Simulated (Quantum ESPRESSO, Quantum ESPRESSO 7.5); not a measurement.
## 1T-CdI2, layer by layer

Wanted: polarisability and band edges of 1T-CdI2, layer by layer.

Program: Quantum ESPRESSO 7.5. Level of theory: plane-wave DFT, PBE, GBRV ultrasoft pseudopotentials (geometry by pw.x at PBE-D3(BJ), GBRV ultrasoft). Results are calculated unless marked as measured.

### 1. Starting point

The cell holds 3 atoms: 2 I and 1 Cd. Cell: a = 4.330 Å, b = 4.330 Å, c = 19.423 Å, α = 90.0°, β = 90.0°, γ = 120.0°. It derives from CdI2. Vacuum lies along c.

### 2. Variable-cell relaxation, 1 layer

Cell and atoms are relaxed with a D3(BJ) correction; only the in-plane cell moves (cell_dofree = 2Dxy), and the cutoff is raised for the stress.

Input file n1.relax.in:

```
&control
  prefix = 'n1.relax'
  outdir = './out'
  pseudo_dir = './pseudo'
  nstep = 50
  forc_conv_thr = 0.0004
  calculation = 'vc-relax'
  etot_conv_thr = 1e-06
/
&system
  ibrav = 0
  nat = 3
  ntyp = 2
  ecutwfc = 50
  ecutrho = 250
  vdw_corr = 'grimme-d3'
  dftd3_version = 4
  occupations = 'smearing'
  smearing = 'fd'
  degauss = 0.004
/
&electrons
  conv_thr = 1e-09
  mixing_beta = 0.4
  electron_maxstep = 120
  mixing_mode = 'plain'
/
&ions
/
&cell
  cell_dofree = '2Dxy'
  press_conv_thr = 0.3
/
ATOMIC_SPECIES
  I   126.9045  i_pbe_v1.uspp.F.UPF
  Cd  112.4140  cd_pbe_v1.uspp.F.UPF
CELL_PARAMETERS angstrom
  4.33000000000000 0.00000000000000 0.00000000000000
  -2.16500000000000 3.74988999838662 0.00000000000000
  0.00000000000000 0.00000000000000 19.42293265830206
ATOMIC_POSITIONS crystal
  I   0.666666666667 0.333333333333 0.437627012848
  Cd  0.000000000000 0.000000000000 0.500000000000
  I   0.333333333333 0.666666666667 0.562372987152
K_POINTS automatic
  6 6 1 0 0 0
```

The run is started by

```bash
> OMP_NUM_THREADS=1 mpirun -n 4 pw.x -nk 2 -in n1.relax.in > n1.relax.out
```

Output:

```text
Program PWSCF v.7.5 starts
[citation notice left out]

     Parallel version (MPI & OpenMP), running on       4 processor cores
     Number of MPI processes:                 4
     Threads/MPI process:                     1

     MPI processes distributed on     1 nodes
[...]
Current dimensions of program PWSCF are:
     Max number of different atomic species (ntypx) = 10
     Max number of k-points (npk) =  40000
     Max angular momentum in pseudopotentials (lmaxx) =  4
     Message from routine setup:
     using ibrav=0 with symmetry is DISCOURAGED, use correct ibrav instead

     K-points division:     npool     =       2
     R & G space division:  proc/nbgrp/npool/nimage =       2
     Subspace diagonalization in iterative solution of the eigenvalue problem:
     a serial algorithm will be used

     Parallelization info
     --------------------
     sticks:   dense  smooth     PW     G-vecs:    dense   smooth      PW
     Min         579     462    130                71117    50904    7801
     Max         580     463    135                71130    50913    7804
     Sum        1159     925    265               142247   101817   15605

     Using Slab Decomposition

     bravais-lattice index     =            0
     lattice parameter (alat)  =       8.1825  a.u.
     unit-cell volume          =    2128.2264 (a.u.)^3
     number of atoms/cell      =            3
     number of atomic types    =            2
     number of electrons       =        26.00
     number of Kohn-Sham states=           17
     kinetic-energy cutoff     =      50.0000  Ry
     charge density cutoff     =     250.0000  Ry
     scf convergence threshold =      1.0E-09
     mixing beta               =       0.4000
     number of iterations used =            8  plain     mixing
     energy convergence thresh.=      1.0E-06
     force convergence thresh. =      4.0E-04
     press convergence thresh. =      3.0E-01
     Exchange-correlation= SLA  PW   PBE  PBE
                           (   1   4   3   4   0   0   0)
     nstep                     =           50

     celldm(1)=   8.182514  celldm(2)=   0.000000  celldm(3)=   0.000000
     celldm(4)=   0.000000  celldm(5)=   0.000000  celldm(6)=   0.000000

     crystal axes: (cart. coord. in units of alat)
               a(1) = (   1.000000   0.000000   0.000000 )
               a(2) = (  -0.500000   0.866025   0.000000 )
               a(3) = (   0.000000   0.000000   4.485666 )

     reciprocal axes: (cart. coord. in units 2 pi/alat)
               b(1) = (  1.000000  0.577350 -0.000000 )
               b(2) = (  0.000000  1.154701  0.000000 )
               b(3) = (  0.000000 -0.000000  0.222932 )

     PseudoPot. # 1 for I  read from file:
     ./pseudo/i_pbe_v1.uspp.F.UPF
     Pseudo is Ultrasoft + core correction, Zval =  7.0
     Generated by new atomic code, or converted to UPF format
     Using radial grid of  893 points,  6 beta functions with:
                l(1) =   0
                l(2) =   0
                l(3) =   1
                l(4) =   1
                l(5) =   2
                l(6) =   2
     Q(r) pseudized with  8 coefficients,  rinner =    1.500   1.500   1.500
                                                       1.500   1.500

     PseudoPot. # 2 for Cd read from file:
     ./pseudo/cd_pbe_v1.uspp.F.UPF
     Pseudo is Ultrasoft + core correction, Zval = 12.0
     Generated by new atomic code, or converted to UPF format
     Using radial grid of  889 points,  6 beta functions with:
                l(1) =   0
                l(2) =   0
                l(3) =   1
                l(4) =   1
                l(5) =   2
                l(6) =   2
     Q(r) pseudized with  6 coefficients,  rinner =    1.000   1.000   1.000
                                                       1.000   1.000

     atomic species   valence    mass     pseudopotential
     I                 7.00   126.90450     I ( 1.00)
     Cd               12.00   112.41400     Cd( 1.00)

     12 Sym. Ops., with inversion, found

   Cartesian axes

     site n.     atom                  positions (alat units)
         1        I      tau(   1) = (   0.5000000   0.2886751   1.9630485  )
         2        Cd     tau(   2) = (   0.0000000   0.0000000   2.2428329  )
         3        I      tau(   3) = (  -0.0000000   0.5773503   2.5226172  )

     --------------------------------------------
     DFT-D3 Dispersion Correction (3-body terms):
     --------------------------------------------
       Reference C6 values for interpolation:

         atom   Coordination number   C6
         Cd         0.000           936.38
         Cd         1.954           526.90
         I          0.000           703.93
         I          0.997           717.00

       Values used:

         atom   Coordination number  R0_AB[au]  C6      C8
         I          4.867            3.532    717.00  65856.01
         Cd         5.992            3.271    526.90  49267.81
         I          4.867            3.532    717.00  65856.01

         Molecular C6 ( Ry / a.u.^6 ) =      5848.14

     number of k points=     7  Fermi-Dirac smearing, width (Ry)=  0.0040
                       cart. coord. in units 2pi/alat
        k(    1) = (   0.0000000   0.0000000   0.0000000), wk =   0.0555556
        k(    2) = (   0.0000000   0.1924501   0.0000000), wk =   0.3333333
        k(    3) = (   0.0000000   0.3849002   0.0000000), wk =   0.3333333
        k(    4) = (   0.0000000  -0.5773503   0.0000000), wk =   0.1666667
        k(    5) = (   0.1666667   0.2886751   0.0000000), wk =   0.3333333
        k(    6) = (   0.1666667   0.4811252   0.0000000), wk =   0.6666667
        k(    7) = (   0.3333333   0.5773503   0.0000000), wk =   0.1111111

     Dense  grid:   142247 G-vectors     FFT dimensions: (  45,  45, 192)

     Smooth grid:   101817 G-vectors     FFT dimensions: (  40,  40, 180)

     Estimated max dynamical RAM per process >     172.84 MB

     Estimated total dynamical RAM >     656.64 MB

     Check: negative core charge=   -0.000002

     Initial potential from superposition of free atoms

     starting charge      25.4997, renormalised to      26.0000

     negative rho (up, down):  2.285E-02 0.000E+00
     Starting wfcs are   17 randomized atomic wfcs

     total cpu time spent up to now is        1.7 secs

     per-process dynamical memory:    67.4 Mb

     Self-consistent Calculation

     iteration #  1     ecut=    50.00 Ry     beta= 0.40
     Davidson diagonalization with overlap
     ethr =  1.00E-02,  avg # of iterations =  5.3

[...]
per-process dynamical memory:    61.2 Mb

     Self-consistent Calculation

     iteration #  1     ecut=    50.00 Ry     beta= 0.40
     Davidson diagonalization with overlap
     ethr =  1.00E-06,  avg # of iterations =  8.9

     negative rho (up, down):  2.305E-02 0.000E+00

     total cpu time spent up to now is       27.5 secs

     total energy              =    -246.16455012 Ry
     estimated scf accuracy    <       0.00014338 Ry

[...]
iteration #  8     ecut=    50.00 Ry     beta= 0.40
[...]
negative rho (up, down):  2.294E-02 0.000E+00

[...]
End of self-consistent calculation

[...]
the Fermi energy is    -1.6249 ev

!    total energy              =    -246.16455998 Ry
     estimated scf accuracy    <          3.0E-11 Ry
     smearing contrib. (-TS)   =      -0.00000000 Ry
     internal energy E=F+TS    =    -246.16455998 Ry

     The total energy is F=E-TS. E is the sum of the following terms:
     one-electron contribution =    -583.60111057 Ry
     hartree contribution      =     301.71201542 Ry
     xc contribution           =    -136.37766740 Ry
     ewald contribution        =     172.15699104 Ry
     DFT-D3 Dispersion         =      -0.05478847 Ry

     convergence has been achieved in   8 iterations

     negative rho (up, down):  2.294E-02 0.000E+00

     Forces acting on atoms (cartesian axes, Ry/au):

     atom    1 type  1   force =     0.00000000   -0.00000000   -0.07267836
     atom    2 type  2   force =     0.00000000    0.00000000    0.00000000
     atom    3 type  1   force =     0.00000000   -0.00000000    0.07267836

     Total force =     0.102783     Total SCF correction =     0.000002

     Computing stress (Cartesian axis) and pressure

     negative rho (up, down):  2.294E-02 0.000E+00
          total   stress  (Ry/bohr**3)                   (kbar)     P=       19.29
   0.00011361   0.00000000   0.00000000           16.71        0.00        0.00
   0.00000000   0.00011361   0.00000000            0.00       16.71        0.00
  -0.00000000  -0.00000000   0.00016617           -0.00       -0.00       24.44

     Energy error            =      2.8E-02 Ry
     Gradient error          =      7.3E-02 Ry/Bohr
     Cell gradient error     =      1.7E+01 kbar

     number of scf cycles    =   3
     number of bfgs steps    =   2

     enthalpy           old  =    -246.1363768038 Ry
     enthalpy           new  =    -246.1645599754 Ry

     CASE: enthalpy          _new < enthalpy          _old

     new trust radius        =       0.2088113846 bohr
     new conv_thr            =       0.0000000010 Ry

     new unit-cell volume =   2225.11709 a.u.^3 (   329.72833 Ang^3 )
     density =      1.84433 g/cm^3

CELL_PARAMETERS (angstrom)
   4.427467847   0.000000000   0.000000000
  -2.213733923   3.834299630   0.000000000
   0.000000000   0.000000000  19.422932658

ATOMIC_POSITIONS (crystal)
I                0.6666666667        0.3333333333        0.4246973314
Cd              -0.0000000000       -0.0000000000        0.5000000000
I                0.3333333333        0.6666666667        0.5753026686

[...]
NEW-OLD atomic charge density approx. for the potential
     New effective cutoffs (rho, wfc):  249.44   49.91

     Check: negative core charge=   -0.000002

     negative rho (up, down):  2.303E-02 0.000E+00

     total cpu time spent up to now is       37.5 secs

     per-process dynamical memory:    61.2 Mb

[...]
!    total energy              =    -246.19042165 Ry
[...]
Total force =     0.056043     Total SCF correction =     0.000001
[...]
number of bfgs steps    =   3
[...]
new trust radius        =       0.2244102895 bohr
[...]
!    total energy              =    -246.20155679 Ry
[...]
Total force =     0.016332     Total SCF correction =     0.000006
[...]
number of bfgs steps    =   4
[...]
new trust radius        =       0.0681710214 bohr
[...]
!    total energy              =    -246.20249106 Ry
[...]
Total force =     0.006665     Total SCF correction =     0.000014
[...]
number of bfgs steps    =   5
[...]
new trust radius        =       0.0363865807 bohr
[...]
!    total energy              =    -246.20291478 Ry
[...]
Total force =     0.002420     Total SCF correction =     0.000001
[...]
number of bfgs steps    =   6
[...]
new trust radius        =       0.0400252388 bohr
[...]
!    total energy              =    -246.20355363 Ry
[...]
Total force =     0.001413     Total SCF correction =     0.000001
[...]
number of bfgs steps    =   7
[...]
new trust radius        =       0.0600378582 bohr
[...]
!    total energy              =    -246.20470528 Ry
[...]
Total force =     0.005732     Total SCF correction =     0.000003
[...]
number of bfgs steps    =   8
[...]
new trust radius        =       0.0900567873 bohr
[...]
!    total energy              =    -246.20612807 Ry
[...]
Total force =     0.009044     Total SCF correction =     0.000005
[...]
number of bfgs steps    =   9
[...]
new trust radius        =       0.1350851809 bohr
[...]
!    total energy              =    -246.20777900 Ry
[...]
Total force =     0.010796     Total SCF correction =     0.000013
[...]
number of bfgs steps    =  10
[...]
new trust radius        =       0.1868518117 bohr
[...]
!    total energy              =    -246.20901587 Ry
[...]
Total force =     0.008050     Total SCF correction =     0.000001
[...]
number of bfgs steps    =  11
[...]
new trust radius        =       0.0285438090 bohr
[...]
!    total energy              =    -246.20926907 Ry
[...]
Total force =     0.003800     Total SCF correction =     0.000005
[...]
number of bfgs steps    =  12
[...]
new trust radius        =       0.0321704109 bohr
[...]
!    total energy              =    -246.20934599 Ry
[...]
Total force =     0.000074     Total SCF correction =     0.000020
[...]
number of bfgs steps    =  13
[...]
new trust radius        =       0.0003902442 bohr
[...]
!    total energy              =    -246.20934601 Ry
[...]
Total force =     0.000001     Total SCF correction =     0.000002
[...]
Self-consistent Calculation

     iteration #  1     ecut=    50.00 Ry     beta= 0.40
     Davidson diagonalization with overlap
     c_bands:  1 eigenvalues not converged
     c_bands:  1 eigenvalues not converged
     c_bands:  1 eigenvalues not converged
     ethr =  1.00E-06,  avg # of iterations = 18.4

     negative rho (up, down):  2.267E-02 0.000E+00

     total cpu time spent up to now is      168.1 secs

     total energy              =    -246.20486834 Ry
     estimated scf accuracy    <       0.02841778 Ry

[...]
iteration #  4     ecut=    50.00 Ry     beta= 0.40
[...]
negative rho (up, down):  2.284E-02 0.000E+00

[...]
total energy
[key lines of the parts left out:]
total energy              =    -246.20877087 Ry
the Fermi energy is    -1.3465 ev
convergence has been achieved in   4 iterations
```

Elapsed: 3 min, on 4 MPI ranks of AMD EPYC 9R14 (Zen 4), shared host; peak memory 0.84 GiB.

Step by step:

| step | energy less that of the first step (eV) | largest force (eV/Å) | volume (Å³) |
| --- | --- | --- | --- |
| 1 | 0.0000 | 3.2538 | 315.37 |
| 2 | -0.4817 | 2.5453 | 319.78 |
| 3 | -0.8651 | 1.8686 | 324.07 |
| 4 | -1.2170 | 1.0189 | 329.73 |
| 5 | -1.3685 | 0.2969 | 334.78 |
| 6 | -1.3812 | 0.1212 | 335.44 |
| 7 | -1.3870 | 0.0440 | 334.83 |
| 8 | -1.3957 | 0.0257 | 333.01 |
| 9 | -1.4113 | 0.1042 | 328.81 |
| 10 | -1.4307 | 0.1644 | 322.55 |
| 11 | -1.4531 | 0.1963 | 313.28 |
| 12 | -1.4700 | 0.1464 | 300.68 |
| 13 | -1.4734 | 0.0691 | 300.33 |
| 14 | -1.4745 | 0.0013 | 301.19 |
| 15 | -1.4745 | 0.0000 | 301.21 |
| 16 | -1.4676 | 0.0000 | 301.21 |

| cell as run | before | after | change |
| --- | --- | --- | --- |
| a (Å) | 4.330 | 4.232 | -2.3 % |
| b (Å) | 4.330 | 4.232 | -2.3 % |

The atoms that moved most (Å, along periodic axes as changes of fractional coordinates times the final cell, across vacuum about the mean position):

| atom | dx | dy | dz | length |
| --- | --- | --- | --- | --- |
| I1 | 0.000 | 0.000 | -0.535 | 0.535 |
| I3 | 0.000 | 0.000 | 0.535 | 0.535 |

The relaxed structure:

```xyz
3
Lattice="4.2317 0.0000 0.0000 -2.1158 3.6647 0.0000 0.0000 0.0000 19.4229" Properties=species:S:1:pos:R:3
I     2.1158    1.2216    7.9654
Cd    0.0000    0.0000    9.7115
I     0.0000    2.4432   11.4575
```

 The last row is no step: it is a fresh SCF in the final cell with a new plane-wave basis, +7 meV from the row before, a sign that the cell is biased by the basis (Pulay stress).

Numbers from this step:

| Property | Result |
| --- | --- |
| free energy | -3349.8420 eV |
| Fermi energy | -1.346 eV |

(Continued in part 2 of 7.)

[Logs are printed without paths, hosts, clocks, repeated set-up lines and the standing remarks that a program may print on its own settings, such as how far it seeks lower states.]

[Hosts, paths, dates, database ids (printed as entryN), source tags and the programs' standing remarks are cut or masked in the printed files.]

[Maps of the electrostatic potential energy from the unnamed code leave out the sawtooth potential of an applied field or a dipole correction, so their vacuum need not be flat; planar profiles and work functions include it.]
